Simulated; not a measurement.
**Electron–phonon scattering in SrGePd in the AlB2 type**

How good a conductor is SrGePd in the AlB2 type when only phonons scatter, and how much computing does the answer need?

Calculated with an electronic-structure code; DFT PBE, scalar-relativistic, plane waves, PAW; PAW set soft_1.

The structure was built from a prototype and need not be the compound's stable phase.

## Step 1: The starting structure

The structure is hexagonal, space group P-6m2 (No. 187). The conventional cell has a = 4.685 Å, b = 4.685 Å, c = 4.919 Å, α = 90.00°, β = 90.00°, γ = 120.00°. Nearest to Sr lie 6 Ge at 3.66 Å and 6 Pd at 3.66 Å. Nearest to Ge lie 3 Pd at 2.70 Å and 6 Sr at 3.66 Å. Nearest to Pd lie 3 Ge at 2.70 Å and 6 Sr at 3.66 Å. Farther neighbours are not listed.

## Step 2: Rough relaxation

Large forces or a large pressure at the start call for a first relaxation with loose thresholds.

File input.yaml:

```yaml
crystal:
  lattice:
    - [4.68495, 0.0, 0.0]
    - [-2.34247, 4.05728, 0.0]
    - [0.0, 0.0, 4.9192]
  atoms:
    - { symbol: Sr, position: [0.0, 0.0, 0.0] }
    - { symbol: Ge, position: [0.33333333, 0.66666667, 0.5] }
    - { symbol: Pd, position: [0.66666667, 0.33333333, 0.5] }
kpoints:
  mp_grid: { grid: [6, 6, 4] }
hamiltonian:
  xc: pbe
  pseudopotentials: { kind: paw, paw: { folder: soft_1 } }
scf:
  occupations: { method: gaussian, width: 0.1 }
output:
  forces: true
  stress: true
  eigenvalues: true
relax:
  adjacent_minimum: "off"
  f_tol: 0.05
  max_steps: 80
  cell: { stress_tol: 0.5 }
```

Started as:

```sh
$ dft run input.yaml --threads 4 --pin off --max-ram 12288MiB --backend cpu --events-out ev --progress --plain --runs-dir out
```

Numbers of over 12 decimals in the logs are rounded to 6 here.

The log of the run:

```text
The last accepted step is kept in <dir> (removed where the run ends without a failure and the disk answers)
Engine: dft, aarch64-unknown-linux-gnu
Pseudopotentials: kind: paw
Pseudopotential: Sr, paw, valence charge 10, recommended cutoff 420 eV (normal), soft_1/Sr.paw
Pseudopotential: Ge, paw, valence charge 14, recommended cutoff 420 eV (normal), soft_1/Ge.paw
Pseudopotential: Pd, paw, valence charge 18, recommended cutoff 420 eV (normal), soft_1/Pd.paw
Functional definition: PBE
  parameter kappa = 0.804
  parameter beta = 0.066725
  exchange = pbe_x(kappa = kappa, mu = beta*pi^2/3)
  correlation = pbe_c(beta = beta)
Crystal: 3 atoms, lattice volume = 93.505 Å³
Basis set: ecut = 420 eV, 1847 PW (Γ), exchange–correlation on 64×64×72 points (8 copies of the dense FFT grid, shifted against one another)
Bands: 26, of which v1, the nominal top of the filled ones, is band 21 counted from 1 (20 counted from 0)
Symmetry: 12 space group operations
Space group: P-6m2 (ITA 187), of the structure as read, at distance tolerance 4.5e-5 Å
k-points: 21 of 144 (time reversal used)
Non-local potential: Sr, projectors of the file, l = 0: 3, l = 1: 2, l = 2: 2
Non-local potential: Ge, projectors of the file, l = 0: 2, l = 1: 2, l = 2: 3, l = 3: 1
Non-local potential: Pd, projectors of the file, l = 0: 2, l = 1: 2, l = 2: 2, l = 3: 1
PAW form: soft (Blöchl's): semilocal exchange-correlation on the pseudo side does not see the compensation charge
PAW one-centre angular grid: Sr, 110 points (default); XC on 64 Gauss nodes
PAW one-centre angular grid: Ge, 590 points (default); XC on 64 Gauss nodes
PAW one-centre angular grid: Pd, 590 points (default); XC on 64 Gauss nodes
Initial density: superposition of atomic densities (chi_scale 0.1, normalization cell, long waves kept (reshape's long-wave potential 0.00 eV rms))
Initial wavefunctions: pseudopotential atomic-orbital guess
Functional: x = pbe(κ = 0.804, μ = 0.219515), c = pbe(β = 0.066725)
SCF iter   1: F=—  HF=-14827.297969 eV  |F-HF|=—  |Δ(HF+E_count)|=         —  Δρ=3.21e-1  dr2=2.00e2  ethr=3.10e-3  ⟨swp⟩=8.8  Hψ=3121  notcnv=0
preconditioner: auto → Kerker (q_TF=auto, 2.388 Å⁻¹)  [metal: Δε(μ)=0.035 eV  Ē_g=3.948 eV  σ=0.100 eV  W_gap=0.19  n_scr=20 (ndim 8)  ℏωp=15.4 eV  f_vac=0.000  D(μ)=10.40/eV (n_scr^D=144)]
SCF iter   2: F=—  HF=-14816.260363 eV  |F-HF|=—  |Δ(HF+E_count)|=    1.10e1  Δρ=1.21e-1  dr2=2.75e1  ethr=3.10e-3  ⟨swp⟩=3.6  Hψ=1368  notcnv=0
SCF iter   3: F=—  HF=-14814.032917 eV  |F-HF|=—  |Δ(HF+E_count)|=    2.23e0  Δρ=3.56e-2  dr2=3.06e0  ethr=3.10e-3  ⟨swp⟩=2.3  Hψ=959  notcnv=0  defer=9
SCF iter   4: F=—  HF=-14813.720020 eV  |F-HF|=—  |Δ(HF+E_count)|=   3.13e-1  Δρ=1.52e-2  dr2=6.75e-1  ethr=3.10e-3  ⟨swp⟩=2.0  Hψ=723  notcnv=0  defer=9
SCF iter   5: F=—  HF=-14813.620649 eV  |F-HF|=—  |Δ(HF+E_count)|=   9.94e-2  Δρ=5.50e-3  dr2=1.06e-1  ethr=1.61e-3  ⟨swp⟩=2.3  Hψ=706  notcnv=0  defer=9
SCF iter   6: F=—  HF=-14813.601532 eV  |F-HF|=—  |Δ(HF+E_count)|=   1.91e-2  Δρ=2.77e-3  dr2=2.74e-2  ethr=2.53e-4  ⟨swp⟩=2.0  Hψ=753  notcnv=0  defer=9
SCF iter   7: F=—  HF=-14813.595152 eV  |F-HF|=—  |Δ(HF+E_count)|=   6.38e-3  Δρ=1.28e-3  dr2=4.60e-3  ethr=6.53e-5  ⟨swp⟩=2.4  Hψ=794  notcnv=0  defer=10
SCF iter   8: F=—  HF=-14813.594420 eV  |F-HF|=—  |Δ(HF+E_count)|=   7.33e-4  Δρ=4.92e-4  dr2=5.83e-4  ethr=1.10e-5  ⟨swp⟩=2.4  Hψ=731  notcnv=0  defer=10
SCF iter   9: F=—  HF=-14813.594329 eV  |F-HF|=—  |Δ(HF+E_count)|=   9.07e-5  Δρ=1.57e-4  dr2=5.94e-5  ethr=1.39e-6  ⟨swp⟩=2.1  Hψ=638  notcnv=0  defer=10
SCF iter  10: F=—  HF=-14813.594323 eV  |F-HF|=—  |Δ(HF+E_count)|=   6.34e-6  Δρ=2.15e-5  dr2=6.61e-7  ethr=1.42e-7  ⟨swp⟩=2.1  Hψ=730  notcnv=0  defer=10
SCF iter  11: F=-14813.594323 eV  HF=-14813.594323 eV  |F-HF|=1.93e-8  |Δ(HF+E_count)|=   5.27e-7  Δρ=8.54e-6  dr2=8.83e-8  ethr=2.38e-10  ⟨swp⟩=11.3  Hψ=3202  notcnv=0
SCF 1 converged in 11 iterations: F = -14813.594323 eV  dr2 = 8.83e-8
  greatest PAW one-centre occupation: 0.999 electrons in one spin orbital (limit 2), on the Pd atom at site 2 (counted from 0), in its partial waves of l = 0
relax step   1: F+E_penalty+E_count = -14813.59432326 eV  Δ(F+E_penalty+E_count) = +0.000e0 eV  max|allowed force component| = 1.388e-17 eV/Å  Δτ_max = 0.0000 Å  P = -8.394 GPa  Ω = 93.505 Å³  (11 SCF iters, dr2 threshold 1.00e-7 eV, accepted)
Crystal: 3 atoms, lattice volume = 82.271 Å³
Basis set: ecut = 420 eV, 1593 PW (Γ), exchange–correlation on 64×64×72 points (8 copies of the dense FFT grid, shifted against one another)
Initial density: handed on by an earlier stage of this run
Initial wavefunctions: those handed on with the density
iter 1 solved again at ethr=2.84e-3 eV; its pass at ethr=3.10e-3 eV (dr2=1.19e0 eV) is discarded
SCF iter   1: F=—  HF=-14814.294888 eV  |F-HF|=—  |Δ(HF+E_count)|=         —  Δρ=2.75e-2  dr2=1.21e0  ethr=2.84e-3  ⟨swp⟩=1.0  Hψ=3032  notcnv=0
preconditioner: auto → Kerker (q_TF=auto, 2.439 Å⁻¹)  [metal: Δε(μ)=0.102 eV  Ē_g=9.819 eV  σ=0.100 eV  W_gap=0.46  n_scr=20 (ndim 8)  ℏωp=19.2 eV  f_vac=0.000  D(μ)=2.69/eV (n_scr^D=20)]
SCF iter   2: F=—  HF=-14814.160190 eV  |F-HF|=—  |Δ(HF+E_count)|=   1.35e-1  Δρ=1.17e-2  dr2=2.80e-1  ethr=2.84e-3  ⟨swp⟩=2.0  Hψ=600  notcnv=0
SCF iter   3: F=—  HF=-14814.114090 eV  |F-HF|=—  |Δ(HF+E_count)|=   4.61e-2  Δρ=3.10e-3  dr2=2.65e-2  ethr=6.67e-4  ⟨swp⟩=1.7  Hψ=729  notcnv=0  defer=3
SCF iter   4: F=—  HF=-14814.108055 eV  |F-HF|=—  |Δ(HF+E_count)|=   6.04e-3  Δρ=8.91e-4  dr2=1.06e-3  ethr=6.32e-5  ⟨swp⟩=2.0  Hψ=685  notcnv=0  defer=3
SCF iter   5: F=—  HF=-14814.107901 eV  |F-HF|=—  |Δ(HF+E_count)|=   1.54e-4  Δρ=3.30e-4  dr2=1.21e-4  ethr=2.52e-6  ⟨swp⟩=2.0  Hψ=864  notcnv=0  defer=3
SCF iter   6: F=—  HF=-14814.107814 eV  |F-HF|=—  |Δ(HF+E_count)|=   8.75e-5  Δρ=1.53e-4  dr2=2.57e-5  ethr=2.88e-7  ⟨swp⟩=2.0  Hψ=859  notcnv=0  defer=3
SCF iter   7: F=—  HF=-14814.107811 eV  |F-HF|=—  |Δ(HF+E_count)|=   2.52e-6  Δρ=4.52e-5  dr2=2.64e-6  ethr=6.11e-8  ⟨swp⟩=2.0  Hψ=864  notcnv=0  defer=6
SCF iter   8: F=-14814.107812 eV  HF=-14814.107812 eV  |F-HF|=5.40e-8  |Δ(HF+E_count)|=   5.88e-7  Δρ=1.19e-5  dr2=2.26e-7  ethr=7.14e-10  ⟨swp⟩=7.9  Hψ=3055  notcnv=0
SCF 2 converged in 8 iterations: F = -14814.107812 eV  dr2 = 2.26e-7
relax step   2: F+E_penalty+E_count = -14814.10781180 eV  Δ(F+E_penalty+E_count) = -5.135e-1 eV  max|allowed force component| = 2.005e-17 eV/Å  Δτ_max = 0.0000 Å  P = -4.902 GPa  Ω = 82.271 Å³  energy of the carried Pulay correction = +1.154e-3 eV  (8 SCF iters, dr2 threshold 3.00e-7 eV, accepted)
Crystal: 3 atoms, lattice volume = 72.184 Å³
Basis set: ecut = 420 eV, 1413 PW (Γ), exchange–correlation on 64×64×72 points (8 copies of the dense FFT grid, shifted against one another)
iter 1 solved again at ethr=2.37e-3 eV; its pass at ethr=3.10e-3 eV (dr2=9.94e-1 eV) is discarded
SCF iter   1: F=—  HF=-14814.377096 eV  |F-HF|=—  |Δ(HF+E_count)|=         —  Δρ=2.73e-2  dr2=1.00e0  ethr=2.37e-3  ⟨swp⟩=1.0  Hψ=3085  notcnv=0
preconditioner: auto → Kerker (q_TF=auto, 2.493 Å⁻¹)  [metal: Δε(μ)=0.024 eV  Ē_g=15.604 eV  σ=0.100 eV  W_gap=0.13  n_scr=20 (ndim 8)  ℏωp=24.7 eV  f_vac=0.000  D(μ)=3.01/eV (n_scr^D=22)]
SCF iter   2: F=—  HF=-14814.252557 eV  |F-HF|=—  |Δ(HF+E_count)|=   1.25e-1  Δρ=1.19e-2  dr2=2.37e-1  ethr=2.37e-3  ⟨swp⟩=2.0  Hψ=638  notcnv=0
SCF iter   3: F=—  HF=-14814.211649 eV  |F-HF|=—  |Δ(HF+E_count)|=   4.09e-2  Δρ=2.96e-3  dr2=1.80e-2  ethr=5.65e-4  ⟨swp⟩=1.9  Hψ=749  notcnv=0  defer=4
SCF iter   4: F=—  HF=-14814.207360 eV  |F-HF|=—  |Δ(HF+E_count)|=   4.29e-3  Δρ=7.98e-4  dr2=8.21e-4  ethr=4.29e-5  ⟨swp⟩=2.0  Hψ=699  notcnv=0  defer=5
SCF iter   5: F=—  HF=-14814.207285 eV  |F-HF|=—  |Δ(HF+E_count)|=   7.58e-5  Δρ=3.74e-4  dr2=1.02e-4  ethr=1.95e-6  ⟨swp⟩=2.0  Hψ=865  notcnv=0  defer=5
SCF iter   6: F=—  HF=-14814.207118 eV  |F-HF|=—  |Δ(HF+E_count)|=   1.66e-4  Δρ=1.64e-4  dr2=2.54e-5  ethr=2.42e-7  ⟨swp⟩=2.0  Hψ=862  notcnv=0  defer=5
SCF iter   7: F=—  HF=-14814.207114 eV  |F-HF|=—  |Δ(HF+E_count)|=   3.99e-6  Δρ=3.51e-5  dr2=1.18e-6  ethr=6.05e-8  ⟨swp⟩=2.0  Hψ=744  notcnv=0  defer=5
SCF iter   8: F=-14814.207115 eV  HF=-14814.207115 eV  |F-HF|=1.36e-8  |Δ(HF+E_count)|=   2.98e-7  Δρ=1.08e-5  dr2=1.38e-7  ethr=7.14e-10  ⟨swp⟩=8.8  Hψ=2806  notcnv=0
SCF 3 converged in 8 iterations: F = -14814.207115 eV  dr2 = 1.38e-7
relax step   3: F+E_penalty+E_count = -14814.20711473 eV  Δ(F+E_penalty+E_count) = -9.930e-2 eV  max|allowed force component| = 7.479e-17 eV/Å  Δτ_max = 0.0000 Å  P = +2.868 GPa  Ω = 72.184 Å³  energy of the carried Pulay correction = +2.324e-3 eV  (8 SCF iters, dr2 threshold 3.00e-7 eV, accepted)
[...]
relax step   4: F+E_penalty+E_count = -14814.23671001 eV  Δ(F+E_penalty+E_count) = -2.960e-2 eV  max|allowed force component| = 5.185e-17 eV/Å  Δτ_max = 0.0000 Å  P = -0.355 GPa  Ω = 75.136 Å³  energy of the carried Pulay correction = +1.964e-3 eV  (8 SCF iters, dr2 threshold 3.00e-7 eV, accepted)
Basis set: ecut = 420 eV, 1485 PW (Γ), exchange–correlation on 60×60×64 points (8 copies of the dense FFT grid, shifted against one another)
Initial wavefunctions: pseudopotential atomic-orbital guess (no wavefunctions were taken with the density)
iter 1 solved again at ethr=7.82e-6 eV; its pass at ethr=3.10e-3 eV (dr2=3.28e-3 eV) is discarded
SCF iter   1: F=—  HF=-14814.234116 eV  |F-HF|=—  |Δ(HF+E_count)|=         —  Δρ=2.96e-4  dr2=1.16e-5  ethr=7.82e-6  ⟨swp⟩=3.0  Hψ=3857  notcnv=0
eigensolver tolerance schedule: the retry pair's looser diagonalisation over-reported the residual by 281.46 of it (diagonalisation noise at 2.47 of the residual, at the tolerance the schedule requests for it); recorded, not acted on — ethr = c·dr2/N_el stays at c = 1.0e-1
preconditioner: auto → Kerker (q_TF=auto, 2.476 Å⁻¹)  [metal: Δε(μ)=0.036 eV  Ē_g=15.634 eV  σ=0.100 eV  W_gap=0.20  n_scr=20 (ndim 8)  ℏωp=24.2 eV  f_vac=0.000  D(μ)=2.61/eV (n_scr^D=20)]
SCF iter   2: F=—  HF=-14814.234167 eV  |F-HF|=—  |Δ(HF+E_count)|=   5.15e-5  Δρ=1.51e-4  dr2=4.44e-6  ethr=2.77e-8  ⟨swp⟩=3.0  Hψ=1182  notcnv=0
SCF iter   3: F=—  HF=-14814.234177 eV  |F-HF|=—  |Δ(HF+E_count)|=   9.78e-6  Δρ=5.77e-5  dr2=6.30e-7  ethr=1.06e-8  ⟨swp⟩=2.0  Hψ=682  notcnv=0
SCF iter   4: F=—  HF=-14814.234164 eV  |F-HF|=—  |Δ(HF+E_count)|=   1.27e-5  Δρ=6.98e-6  dr2=3.02e-8  ethr=1.50e-9  ⟨swp⟩=2.0  Hψ=983  notcnv=0
SCF iter   5: F=—  HF=-14814.234164 eV  |F-HF|=—  |Δ(HF+E_count)|=   3.87e-9  Δρ=2.74e-6  dr2=1.10e-8  ethr=7.18e-11  ⟨swp⟩=2.0  Hψ=876  notcnv=0
SCF iter   6: F=—  HF=-14814.234164 eV  |F-HF|=—  |Δ(HF+E_count)|=   2.72e-9  Δρ=1.35e-6  dr2=3.42e-9  ethr=2.63e-11  ⟨swp⟩=2.0  Hψ=876  notcnv=0
SCF iter   7: F=-14814.234164 eV  HF=-14814.234164 eV  |F-HF|=2.13e-10  |Δ(HF+E_count)|=  4.69e-10  Δρ=3.96e-7  dr2=3.43e-10  ethr=7.14e-12  ⟨swp⟩=4.9  Hψ=1800  notcnv=0
SCF 5 converged in 7 iterations: F = -14814.234164 eV  dr2 = 3.43e-10
relax step   5: F+E_penalty+E_count = -14814.23416428 eV  Δ(F+E_penalty+E_count) = +2.546e-3 eV  max|allowed force component| = 5.320e-17 eV/Å  Δτ_max = 0.0000 Å  P = -0.355 GPa  Ω = 75.136 Å³  stress off target by 4.16e-1 GPa  SCF on the basis re-selected at this cell (its energy is not comparable with the rows above)  (7 SCF iters)
basis re-selected at this cell: Δ(F+E_penalty+E_count) = +2.546e-3 eV, ΔP = +0.001 GPa vs the last step (what re-selecting the basis moved, of the pressure what is left beyond the Pulay correction that the steps carried, after the strain that the cell walked since its last selection, with what the two solves' SCF thresholds leave and, on support functions, any second-order correction that the steps lacked; it is no measure of the basis error at this ecutwfc). The dense FFT grid was sized anew with the basis: this SCF ran on 30×30×32 points, the steps before it on 32×32×36, so part of this shift can come from that change (see relax.cell in the input reference). [rest of the remark cut]
SCF converged after 7 iterations
Free energy (F): -14814.234164 eV
Harris-Foulkes:  -14814.234164 eV  (|F-HF|=2.13e-10)
Internal energy: -14814.221114 eV  (E = F + TS)
E sigma→0 (E₀):  -14814.227639 eV
Entropy (-TS):   -0.013051 eV (-4.350 meV/atom)
Fermi energy:    10.138298 eV
--- Per-component energies (eV) ---
  E_band       = -514.802681
  E_kinetic    = 775.247405
  E_local      = -6019.052101  (includes V_loc(G=0)·N_el)
  E_nonlocal   = 819.544861
  E_hartree    = 2532.758228
  E_xc         = -385.776648
  E_vxc        = -396.179896  (∫ρ·V_xc dr)
  E_paw        = -8513.925472  (= ΣΔE_a)
  E_vpaw       = -759.880082  (= ΣTr[D̂ρ^β])
  E_aug_tail   = 0.000239  (compensation charges beyond the density's cutoff)
  E_ewald      = -4023.017626
  E_smearing   = -0.013051  (= −TS)
  E_closure    = 0.000000  (closes the sum)
  Σ components = -14814.234164   (vs F -14814.234164, Δ=0.00e0)
--- Forces (eV/Å), atoms counted from 1 ---
  atom   1  Sr     0.00000000     0.00000000     0.00000000
  atom   2  Ge    -0.00000000    -0.00000000     0.00000000
  atom   3  Pd     0.00000000    -0.00000000     0.00000000
  max |Σ_I F_I| component: 6.25e-17 eV/Å
--- Stress (GPa, compression-positive) ---
       -0.416489       0.000000       0.000000
        0.000000      -0.416489       0.000000
        0.000000       0.000000      -0.231382
  P = ⅓ Tr σ = -0.3548 GPa (-3.548 kbar)
--- Band table (eV; the first three rows and the last of 21) ---
  k-point 0: bands = [... 17 lower, 7.4303, 7.4303, 9.7397, 11.7863, 11.7863, 11.8671, 12.4162, 14.9402, ... 1 higher]
  k-point 1: bands = [... 17 lower, 7.3923, 7.3923, 8.4644, 12.2055, 12.2055, 12.7982, 13.3223, 14.1110, ... 1 higher]
  k-point 2: bands = [... 17 lower, 7.3484, 7.3484, 7.8294, 13.0781, 13.0781, 13.7884, 13.7884, 13.8836, ... 1 higher]
  k-point 20: bands = [... 17 lower, 7.1599, 7.9054, 7.9623, 8.5214, 9.9044, 11.0616, 14.8302, 15.2711, ... 1 higher]
--- Relaxed structure (4 steps of the walk, 4 accepted, 1 SCFs on fresh bases) ---
  F+E_penalty+E_count = -14814.23416428 eV   max|allowed force component| = 5.320e-17 eV/Å   (the final SCF, on the basis selected at the relaxed cell)
  cell:  # Å, volume = 75.1362 Å³
    - [4.317436, -2.6602999299636412e-6, 0.0]
    - [-2.158716, 3.739010, 0.0]
    - [0.0, 0.0, 4.654432]
  atoms:
    - { symbol: Sr, position: [0, 0, 0.0] }
    - { symbol: Ge, position: [0.333333, 0.666667, 0.500000] }
    - { symbol: Pd, position: [0.666667, 0.333333, 0.500000] }
```

It took 10 s on 4 threads of Arm Neoverse V1, shared host; peak memory 0.45 GiB; 37 s of CPU time.

Step by step:

```
step  energy less that of the first step (eV)  largest force component (eV/Å)  pressure (GPa)  volume (Å³)
   1                                   0.0000                          0.0000           -8.39        93.50
   2                                  -0.5135                          0.0000           -4.90        82.27
   3                                  -0.6128                          0.0000            2.87        72.18
   4                                  -0.6424                          0.0000           -0.36        75.14
  5*                                  -0.6398                          0.0000           -0.35        75.14
```

Relaxation steps marked * repeat the geometry before them on a plane-wave basis chosen anew for their cell, so energy and pressure can jump there.

The run keeps the 12 symmetry operations that it works with, so distortions that break them were not tested.

```
conventional cell, symmetrised  before  after   change
                         a (Å)   4.685  4.317   -7.8 %
                         b (Å)   4.685  4.317   -7.8 %
                         c (Å)   4.919  4.654   -5.4 %
              volume (Å³/atom)   31.17  25.05  -19.6 %
```

The relaxed structure:

```
Sr Ge Pd
1.0
     4.31744    0.00000    0.00000
    -2.15872    3.73901    0.00000
     0.00000    0.00000    4.65443
Sr Ge Pd
1 1 1
Direct
  0.00000 0.00000 0.00000
  0.33333 0.66667 0.50000
  0.66667 0.33333 0.50000
```

This step gave:

- pressure: -0.3548 GPa
- volume per atom: 25.05 Å³/atom
- metallic on mesh: yes
- gap on the k-mesh: 0 eV

The largest force is now zero by symmetry and the largest stress component 0.42 GPa.

## Step 3: Relaxing cell and atoms

The structure is brought to rest under this functional.

input.yaml, the sections that differ from step 2:

```yaml
crystal:
  lattice:
    - [4.317435721, -2.6603e-06, 0.0]
    - [-2.1587155566, 3.7390103438, 0.0]
    - [0.0, 0.0, 4.6544320122]
  atoms:
    - { symbol: Sr, position: [0.0, 0.0, 0.0] }
    - { symbol: Ge, position: [0.3333333333, 0.6666666667, 0.5] }
    - { symbol: Pd, position: [0.6666666667, 0.3333333333, 0.5] }
kpoints:
  mp_grid: { grid: [9, 9, 6] }
relax:
  adjacent_minimum: "off"
  f_tol: 0.005
  max_steps: 80
  cell: { stress_tol: 0.05 }
# hamiltonian, scf, output: as in step 2
```

The log of the run:

```text
[the first part of the log is left out]
  E_vxc        = -396.470156  (∫ρ·V_xc dr)
  E_paw        = -8513.715001  (= ΣΔE_a)
  E_vpaw       = -759.498522  (= ΣTr[D̂ρ^β])
  E_aug_tail   = 0.000233  (compensation charges beyond the density's cutoff)
  E_ewald      = -4095.443877
  E_smearing   = -0.008009  (= −TS)
  E_closure    = -0.000000  (closes the sum)
  Σ components = -14814.229045   (vs F -14814.229045, Δ=0.00e0)
[...]
--- Stress (GPa, compression-positive) ---
        0.007353       0.000000       0.000000
        0.000000       0.007353       0.000000
        0.000000       0.000000      -0.011998
  P = ⅓ Tr σ = 0.0009 GPa (0.009 kbar)
--- Band table (eV; the first three rows and the last of 48) ---
[...]
--- Relaxed structure (5 steps of the walk, 5 accepted, 1 SCFs on fresh bases) ---
[...]
cell:  # Å, volume = 73.6046 Å³
    - [4.368631, -2.6918527358692495e-6, 0.0]
    - [-2.184313, 3.783347, 0.0]
    - [0.0, 0.0, 4.453314]
  atoms:
    - { symbol: Sr, position: [0, 0, 0.0] }
    - { symbol: Ge, position: [0.333333, 0.666667, 0.5] }
    - { symbol: Pd, position: [0.666667, 0.333333, 0.5] }
```

Elapsed: 21 s, on 4 threads; peak memory 0.48 GiB.

The steps of the relaxation:

```
step  energy less that of the first step (eV)  largest force component (eV/Å)  pressure (GPa)  volume (Å³)
   1                                   0.0000                          0.0000           -0.27        75.14
   2                                  -0.0077                          0.0000            0.07        74.28
   3                                  -0.0105                          0.0000           -0.29        74.26
   4                                  -0.0115                          0.0000            0.23        73.30
   5                                  -0.0116                          0.0000            0.00        73.60
   6                                  -0.0115                          0.0000            0.00        73.60
```

The log counts 1 steps on a newly chosen plane-wave basis, not all of them marked here; energy and pressure can jump at such steps.

```
conventional cell, symmetrised  before  after  change
                         a (Å)   4.317  4.369  +1.2 %
                         b (Å)   4.317  4.369  +1.2 %
                         c (Å)   4.654  4.453  -4.3 %
              volume (Å³/atom)   25.05  24.53  -2.0 %
```

Final coordinates:

```xyz
3
Lattice="4.3686 0.0000 0.0000 -2.1843 3.7833 0.0000 0.0000 0.0000 4.4533" Properties=species:S:1:pos:R:3 pbc="T T T"
Sr    0.0000    0.0000    0.0000
Ge    0.0000    2.5222    2.2267
Pd    2.1843    1.2611    2.2267
```

This step gave:

- pressure: 9.02e-4 GPa
- volume per atom: 24.53 Å³/atom

The largest force is now zero by symmetry and the largest stress component 0.012 GPa.

(Part 1 of 4 ends here.)

[Logs are printed without paths, hosts, clocks, repeated set-up lines and the standing remarks that a program may print on its own settings, such as how far it seeks lower states.]

[Hosts, paths, dates, database ids (printed as entryN), source tags and the programs' standing remarks are cut or masked in the printed files.]
